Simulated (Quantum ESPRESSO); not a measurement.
# BN (4H polytype, cell built by hand): band edges, effective masses and transport, part 2 of 7

Aim: where do the bands of BN (4H polytype, cell built by hand) have their extrema, how heavy are electrons and holes, and what Seebeck coefficient follows?

Quantum ESPRESSO 7.5; DFT PBEsol, scalar-relativistic, plane waves, GBRV ultrasoft pseudopotentials.

So far, gap on the ground-state mesh (eV): step 2 (a first look on a coarse mesh) 5.51.

## Step 3: Relaxation

Band edges move by tens of meV for each per cent of volume, so cell and ions are relaxed before anything is read from the bands.

Contents of relax.in:

```
 &control
    calculation='vc-relax',
    prefix='x',
    outdir='./tmp',
    pseudo_dir='./pseudo',
    tprnfor=.true.,
    tstress=.true.,
    forc_conv_thr=2.0d-05,
    etot_conv_thr=1.0d-07,
    nstep=40,
 /
 &system
    ibrav=0,
    nat=8,
    ntyp=2,
    ecutwfc=45.0,
    ecutrho=270.0,
    occupations='fixed',
    nbnd=18,
 /
 &electrons
    conv_thr=1.0d-11,
    mixing_beta=0.7,
    electron_maxstep=100,
 /
 &ions
 /
 &cell
    press_conv_thr=0.1,
 /
ATOMIC_SPECIES
 B      10.8100  B.upf
 N      14.0070  N.upf
CELL_PARAMETERS angstrom
     2.550000000    0.000000000    0.000000000
    -1.275000000    2.208365000    0.000000000
     0.000000000    0.000000000    8.328265000
ATOMIC_POSITIONS crystal
 B      0.666667000   0.333333000   0.000000000
 B      0.000000000   0.000000000   0.250000000
 B      0.333333000   0.666667000   0.500000000
 B      0.000000000   0.000000000   0.750000000
 N      0.666667000   0.333333000   0.187500000
 N      0.000000000   0.000000000   0.437500000
 N      0.333333000   0.666667000   0.687500000
 N      0.000000000   0.000000000   0.937500000
K_POINTS automatic
 9 9 4 0 0 0
```

Run with:

```bash
$ OMP_NUM_THREADS=1 mpirun -n 4 pw.x -nk 4 -in relax.in > relax.out
```

The program printed:

```text
[banner, memory and clock lines left out]
Program PWSCF v.7.5

     Message from routine setup:
     using ibrav=0 with symmetry is DISCOURAGED, use correct ibrav instead

     G-vector sticks info

     bravais-lattice index     =            0
     lattice parameter (alat)  =       4.8188  a.u.
     unit-cell volume          =     316.4916 (a.u.)^3
     number of atoms/cell      =            8
     number of atomic types    =            2
     number of electrons       =        32.00
     number of Kohn-Sham states=           18
     kinetic-energy cutoff     =      45.0000  Ry
     charge density cutoff     =     270.0000  Ry
     scf convergence threshold =      1.0E-11
     mixing beta               =       0.7000
     number of iterations used =            8  plain     mixing
     energy convergence thresh.=      1.0E-07
     force convergence thresh. =      2.0E-05
     press convergence thresh. =      1.0E-01
     Exchange-correlation= SLA  PW   PSX  PSC
                           (   1   4  10   8   0   0   0)
     nstep                     =           40

     celldm(1)=   4.818802  celldm(2)=   0.000000  celldm(3)=   0.000000
     celldm(4)=   0.000000  celldm(5)=   0.000000  celldm(6)=   0.000000

     crystal axes: (cart. coord. in units of alat)
               a(1) = (   1.000000   0.000000   0.000000 )
               a(2) = (  -0.500000   0.866025   0.000000 )
               a(3) = (   0.000000   0.000000   3.265986 )

     reciprocal axes: (cart. coord. in units 2 pi/alat)
               b(1) = (  1.000000  0.577350 -0.000000 )
               b(2) = (  0.000000  1.154700  0.000000 )
               b(3) = (  0.000000 -0.000000  0.306186 )

     PseudoPot. # 1 for B  read from file:
     ./pseudo/B.upf
     Pseudo is Ultrasoft + core correction, Zval =  3.0
     Using radial grid of  781 points,  4 beta functions with:
                l(1) =   0
                l(2) =   0
                l(3) =   1
                l(4) =   1
     Q(r) pseudized with  8 coefficients,  rinner =    1.100   1.100   1.100

     PseudoPot. # 2 for N  read from file:
     ./pseudo/N.upf
     Pseudo is Ultrasoft + core correction, Zval =  5.0
     Using radial grid of  729 points,  4 beta functions with:
                l(1) =   0
                l(2) =   0
                l(3) =   1
                l(4) =   1
     Q(r) pseudized with  8 coefficients,  rinner =    0.900   0.900   0.900

     atomic species   valence    mass     pseudopotential
     B                 3.00    10.81000     B ( 1.00)
     N                 5.00    14.00700     N ( 1.00)

     12 Sym. Ops. (no inversion) found ( 6 have fractional translation)

   Cartesian axes

     site n.     atom                  positions (alat units)
         1        B      tau(   1) = (   0.5000005   0.2886749   0.0000000  )
         2        B      tau(   2) = (   0.0000000   0.0000000   0.8164966  )
         3        B      tau(   3) = (  -0.0000005   0.5773506   1.6329931  )
         4        B      tau(   4) = (   0.0000000   0.0000000   2.4494897  )
         5        N      tau(   5) = (   0.5000005   0.2886749   0.6123724  )
         6        N      tau(   6) = (   0.0000000   0.0000000   1.4288690  )
         7        N      tau(   7) = (  -0.0000005   0.5773506   2.2453656  )
         8        N      tau(   8) = (   0.0000000   0.0000000   3.0618621  )

     number of k points=    36
                       cart. coord. in units 2pi/alat
        k(    1) = (   0.0000000   0.0000000   0.0000000), wk =   0.0061728
        k(    2) = (   0.0000000   0.0000000   0.0765466), wk =   0.0123457
        k(    3) = (   0.0000000   0.0000000  -0.1530931), wk =   0.0061728
        k(    4) = (   0.0000000   0.1283000   0.0000000), wk =   0.0370370
        k(    5) = (   0.0000000   0.1283000   0.0765466), wk =   0.0740741
        k(    6) = (   0.0000000   0.1283000  -0.1530931), wk =   0.0370370
        k(    7) = (   0.0000000   0.2566001   0.0000000), wk =   0.0370370
        k(    8) = (   0.0000000   0.2566001   0.0765466), wk =   0.0740741
        k(    9) = (   0.0000000   0.2566001  -0.1530931), wk =   0.0370370
        k(   10) = (   0.0000000   0.3849001   0.0000000), wk =   0.0370370
        k(   11) = (   0.0000000   0.3849001   0.0765466), wk =   0.0740741
        k(   12) = (   0.0000000   0.3849001  -0.1530931), wk =   0.0370370
        k(   13) = (   0.0000000   0.5132002   0.0000000), wk =   0.0370370
        k(   14) = (   0.0000000   0.5132002   0.0765466), wk =   0.0740741
        k(   15) = (   0.0000000   0.5132002  -0.1530931), wk =   0.0370370
        k(   16) = (   0.1111111   0.1924501   0.0000000), wk =   0.0370370
[...]
Dense  grid:    23687 G-vectors     FFT dimensions: (  25,  25,  90)

     Smooth grid:    12889 G-vectors     FFT dimensions: (  24,  24,  72)

     Initial potential from superposition of free atoms

     starting charge      31.9988, renormalised to      32.0000
     Starting wfcs are   32 randomized atomic wfcs

     per-process dynamical memory:    23.6 Mb

     Self-consistent Calculation

     iteration #  1     ecut=    45.00 Ry     beta= 0.70
     Davidson diagonalization with overlap
     ethr =  1.00E-02,  avg # of iterations =  2.2

     total energy              =    -106.32594795 Ry
     estimated scf accuracy    <       0.86077697 Ry

     iteration #  2     ecut=    45.00 Ry     beta= 0.70
     Davidson diagonalization with overlap
     ethr =  2.69E-03,  avg # of iterations =  2.0

     total energy              =    -106.55843431 Ry
     estimated scf accuracy    <       0.23545583 Ry

     iteration #  3     ecut=    45.00 Ry     beta= 0.70
     Davidson diagonalization with overlap
     ethr =  7.36E-04,  avg # of iterations =  2.0

     total energy              =    -106.58358484 Ry
     estimated scf accuracy    <       0.00744670 Ry

     iteration #  4     ecut=    45.00 Ry     beta= 0.70
     Davidson diagonalization with overlap
     ethr =  2.33E-05,  avg # of iterations =  4.7

     total energy              =    -106.58697641 Ry
     estimated scf accuracy    <       0.00726131 Ry

     iteration #  5     ecut=    45.00 Ry     beta= 0.70
     Davidson diagonalization with overlap
     ethr =  2.27E-05,  avg # of iterations =  2.0

     total energy              =    -106.58775565 Ry
     estimated scf accuracy    <       0.00025990 Ry

     iteration #  6     ecut=    45.00 Ry     beta= 0.70
     Davidson diagonalization with overlap
     c_bands:  2 eigenvalues not converged
     ethr =  8.12E-07,  avg # of iterations =  5.3

     total energy              =    -106.58793988 Ry
[...]
1        B      tau(   1) = (   0.4992821   0.2882601  -0.0009585  )
         2        B      tau(   2) = (   0.0000000   0.0000000   0.8218731  )
         3        B      tau(   3) = (  -0.0000005   0.5765211   1.6401896  )
         4        B      tau(   4) = (  -0.0000000   0.0000000   2.4630212  )
         5        N      tau(   5) = (   0.4992821   0.2882601   0.6167867  )
         6        N      tau(   6) = (  -0.0000000   0.0000000   1.4343079  )
         7        N      tau(   7) = (  -0.0000005   0.5765211   2.2579348  )
         8        N      tau(   8) = (   0.0000000   0.0000000   3.0754560  )

     number of k points=    36
                       cart. coord. in units 2pi/alat
[...]
k(   29) = (   0.2225420   0.3854540   0.0761662), wk =   0.0740741
        k(   30) = (   0.2225420   0.3854540  -0.1523324), wk =   0.0370370
        k(   31) = (   0.2225420   0.5139386  -0.0000000), wk =   0.0740741
        k(   32) = (   0.2225420   0.5139386   0.0761662), wk =   0.1481481
        k(   33) = (   0.2225420   0.5139386  -0.1523324), wk =   0.0740741
        k(   34) = (   0.3338130   0.5781810  -0.0000000), wk =   0.0123457
        k(   35) = (   0.3338130   0.5781810   0.0761662), wk =   0.0246914
        k(   36) = (   0.3338130   0.5781810  -0.1523324), wk =   0.0123457

     Dense  grid:    23855 G-vectors     FFT dimensions: (  25,  25,  90)

     Smooth grid:    12913 G-vectors     FFT dimensions: (  24,  24,  72)

     Initial potential from superposition of free atoms

     starting charge      31.9988, renormalised to      32.0000
     Starting wfcs are   32 randomized atomic wfcs

     per-process dynamical memory:    24.3 Mb

     Self-consistent Calculation

[...]
c_bands:  1 eigenvalues not converged
     c_bands:  1 eigenvalues not converged
     c_bands:  1 eigenvalues not converged
     c_bands:  1 eigenvalues not converged
[...]
c_bands:  2 eigenvalues not converged
[...]
c_bands:  2 eigenvalues not converged
[...]
total energy              =    -106.58843753 Ry
[...]
iteration # 11     ecut=    45.00 Ry     beta= 0.70
     Davidson diagonalization with overlap
     ethr =  8.89E-10,  avg # of iterations =  2.6

     total energy              =    -106.58843762 Ry
     estimated scf accuracy    <          1.6E-09 Ry

     iteration # 12     ecut=    45.00 Ry     beta= 0.70
     Davidson diagonalization with overlap
     ethr =  4.97E-12,  avg # of iterations =  4.4

     total energy              =    -106.58843762 Ry
     estimated scf accuracy    <          3.3E-09 Ry

     iteration # 13     ecut=    45.00 Ry     beta= 0.70
     Davidson diagonalization with overlap
     ethr =  4.97E-12,  avg # of iterations =  1.9

     total energy              =    -106.58843762 Ry
     estimated scf accuracy    <          8.1E-10 Ry

     iteration # 14     ecut=    45.00 Ry     beta= 0.70
     Davidson diagonalization with overlap
     ethr =  2.53E-12,  avg # of iterations =  2.5

     total energy              =    -106.58843762 Ry
     estimated scf accuracy    <          3.2E-11 Ry

     iteration # 15     ecut=    45.00 Ry     beta= 0.70
     Davidson diagonalization with overlap
     ethr =  1.00E-13,  avg # of iterations =  2.1

     total energy              =    -106.58843762 Ry
     estimated scf accuracy    <          6.4E-12 Ry

     iteration # 16     ecut=    45.00 Ry     beta= 0.70
     Davidson diagonalization with overlap
     ethr =  1.00E-13,  avg # of iterations =  1.0

     total energy              =    -106.58843762 Ry
     estimated scf accuracy    <          4.5E-12 Ry

     iteration # 17     ecut=    45.00 Ry     beta= 0.70
     Davidson diagonalization with overlap
     ethr =  1.00E-13,  avg # of iterations =  1.0

     total energy              =    -106.58843762 Ry
     estimated scf accuracy    <          4.3E-13 Ry

     iteration # 18     ecut=    45.00 Ry     beta= 0.70
     Davidson diagonalization with overlap
     ethr =  1.00E-13,  avg # of iterations =  1.0

     End of self-consistent calculation

[...]
k =-0.0000-0.0000 0.0762 (  1612 PWs)   bands (ev):

[...]
k = 0.0000 0.5139 0.0762 (  1621 PWs)   bands (ev):

[...]
k = 0.1113 0.1927 0.0762 (  1602 PWs)   bands (ev):

[...]
k = 0.1113 0.3212 0.0762 (  1615 PWs)   bands (ev):

[...]
k = 0.1113 0.4497 0.0762 (  1627 PWs)   bands (ev):

[...]
k = 0.1113 0.5782-0.0000 (  1620 PWs)   bands (ev):

[...]
k = 0.1113 0.5782 0.0762 (  1626 PWs)   bands (ev):

[...]
k = 0.1113 0.5782-0.1523 (  1626 PWs)   bands (ev):

[...]
k = 0.2225 0.3855-0.0000 (  1635 PWs)   bands (ev):

[...]
k = 0.2225 0.3855 0.0762 (  1623 PWs)   bands (ev):

[...]
18.8055  19.5872

          k = 0.2225 0.3855-0.1523 (  1616 PWs)   bands (ev):

[...]
19.1484  19.1484

          k = 0.2225 0.5139-0.0000 (  1619 PWs)   bands (ev):

[...]
18.3007  19.1638

          k = 0.2225 0.5139 0.0762 (  1614 PWs)   bands (ev):

[...]
18.2802  18.6303

          k = 0.2225 0.5139-0.1523 (  1624 PWs)   bands (ev):

    -4.4869  -4.4869  -3.4330  -3.4330   1.9799   1.9799   2.9512   2.9512
     4.3448   4.3448   5.7096   5.7096   6.5295   6.5295   8.1373   8.1373
    18.2880  18.2880

          k = 0.3338 0.5782-0.0000 (  1599 PWs)   bands (ev):

    -3.7720  -3.6139  -3.5913  -3.5913   2.3154   2.3155   2.4538   2.9594
     2.9594   4.1656   5.3721   5.3722   5.8299   7.0030   7.0030   8.3058
    18.7061  18.7061

          k = 0.3338 0.5782 0.0762 (  1623 PWs)   bands (ev):

    -3.7501  -3.6384  -3.5909  -3.5909   2.1600   2.1601   2.6192   3.3013
     3.3013   3.7332   4.9790   4.9790   6.3598   7.2454   7.2454   8.0113
    18.2541  18.2541

          k = 0.3338 0.5782-0.1523 (  1614 PWs)   bands (ev):

    -3.6956  -3.6956  -3.5906  -3.5906   2.0593   2.0593   3.0831   3.0831
     3.7242   3.7242   4.4996   4.4996   7.2632   7.2632   7.4392   7.4392
    17.9260  17.9260

     highest occupied, lowest unoccupied level (ev):    11.2906   16.7743

!    total energy              =    -106.58843762 Ry
     estimated scf accuracy    <          8.7E-15 Ry

     The total energy is the sum of the following terms:
     one-electron contribution =      18.52904029 Ry
     hartree contribution      =      14.26091999 Ry
     xc contribution           =     -33.90139101 Ry
     ewald contribution        =    -105.47700689 Ry

     convergence has been achieved in  18 iterations

     Forces acting on atoms (cartesian axes, Ry/au):

     atom    1 type  1   force =     0.00000000    0.00000000   -0.00000072
     atom    2 type  1   force =     0.00000000    0.00000000    0.00000206
     atom    3 type  1   force =     0.00000000   -0.00000000   -0.00000072
     atom    4 type  1   force =    -0.00000000   -0.00000000    0.00000206
     atom    5 type  2   force =     0.00000000    0.00000000   -0.00000167
     atom    6 type  2   force =    -0.00000000   -0.00000000    0.00000034
     atom    7 type  2   force =    -0.00000000   -0.00000000   -0.00000167
     atom    8 type  2   force =    -0.00000000   -0.00000000    0.00000034

     Total force =     0.000004     Total SCF correction =     0.000000

     Computing stress (Cartesian axis) and pressure

          total   stress  (Ry/bohr**3)                   (kbar)     P=       -0.03
  -0.00000007   0.00000000   0.00000000           -0.01        0.00        0.00
  -0.00000000  -0.00000007   0.00000000           -0.00       -0.01        0.00
   0.00000000   0.00000000  -0.00000055            0.00        0.00       -0.08

     XML data file, charge density, pseudopotentials, collected wavefunctions
```

Run time: 42 s. Hardware: 4 MPI ranks of Arm Neoverse V1, shared host; peak memory 0.08 GiB.

The steps of the relaxation:

| step | energy less that of the first step (eV) | largest force (eV/Å) | volume (Å³) |
| --- | --- | --- | --- |
| 1 | 0.0000 | 0.2013 | 46.90 |
| 2 | -0.0044 | 0.0448 | 47.10 |
| 3 | -0.0063 | 0.0074 | 46.98 |
| 4 | -0.0063 | 0.0026 | 47.02 |
| 5 | -0.0063 | 0.0005 | 47.00 |
| 6 | -0.0063 | 0.0001 | 47.00 |
| 7 | -0.0064 | 0.0001 | 47.00 |

| conventional cell, symmetrised | before | after | change |
| --- | --- | --- | --- |
| a (Å) | 2.550 | 2.546 | -0.1 % |
| b (Å) | 2.550 | 2.546 | -0.1 % |
| c (Å) | 8.328 | 8.370 | +0.5 % |
| volume (Å³/atom) | 5.86 | 5.87 | +0.2 % |

The relaxed structure:

```cif
data_structure
_symmetry_space_group_name_H-M 'P 1'
_symmetry_Int_Tables_number 1
_cell_length_a 2.5463
_cell_length_b 2.5463
_cell_length_c 8.3699
_cell_angle_alpha 90.000
_cell_angle_beta 90.000
_cell_angle_gamma 120.000
_cell_volume 47.00
loop_
_atom_site_label
_atom_site_type_symbol
_atom_site_fract_x
_atom_site_fract_y
_atom_site_fract_z
_atom_site_occupancy
B1 B 0.66667 0.33333 0.99971 1
B2 B 0.00000 0.00000 0.25040 1
B3 B 0.33333 0.66667 0.49971 1
B4 B 0.00000 0.00000 0.75040 1
N5 N 0.66667 0.33333 0.18791 1
N6 N 0.00000 0.00000 0.43698 1
N7 N 0.33333 0.66667 0.68791 1
N8 N 0.00000 0.00000 0.93698 1
```

This step gave:

| Item | Value |
| --- | --- |
| free energy | -1450.2096 eV |
| energy per atom | -181.2762 eV |
| volume per atom | 5.875 Å³ |
| pressure | -0.003333 GPa |
| gap on the ground-state mesh | 5.484 eV |

The relaxation ends with a largest force of 5.3e-5 eV/Å.

(Part 2 of 7 ends here.)

[Launcher and loader lines and one remark on files are left out of these logs.]

[Logs are printed without paths, hosts, clocks, repeated set-up lines and the standing remarks that a program may print on its own settings, such as how far it seeks lower states.]

[Hosts, paths, dates, database ids (printed as entryN), source tags and the programs' standing remarks are cut or masked in the printed files.]
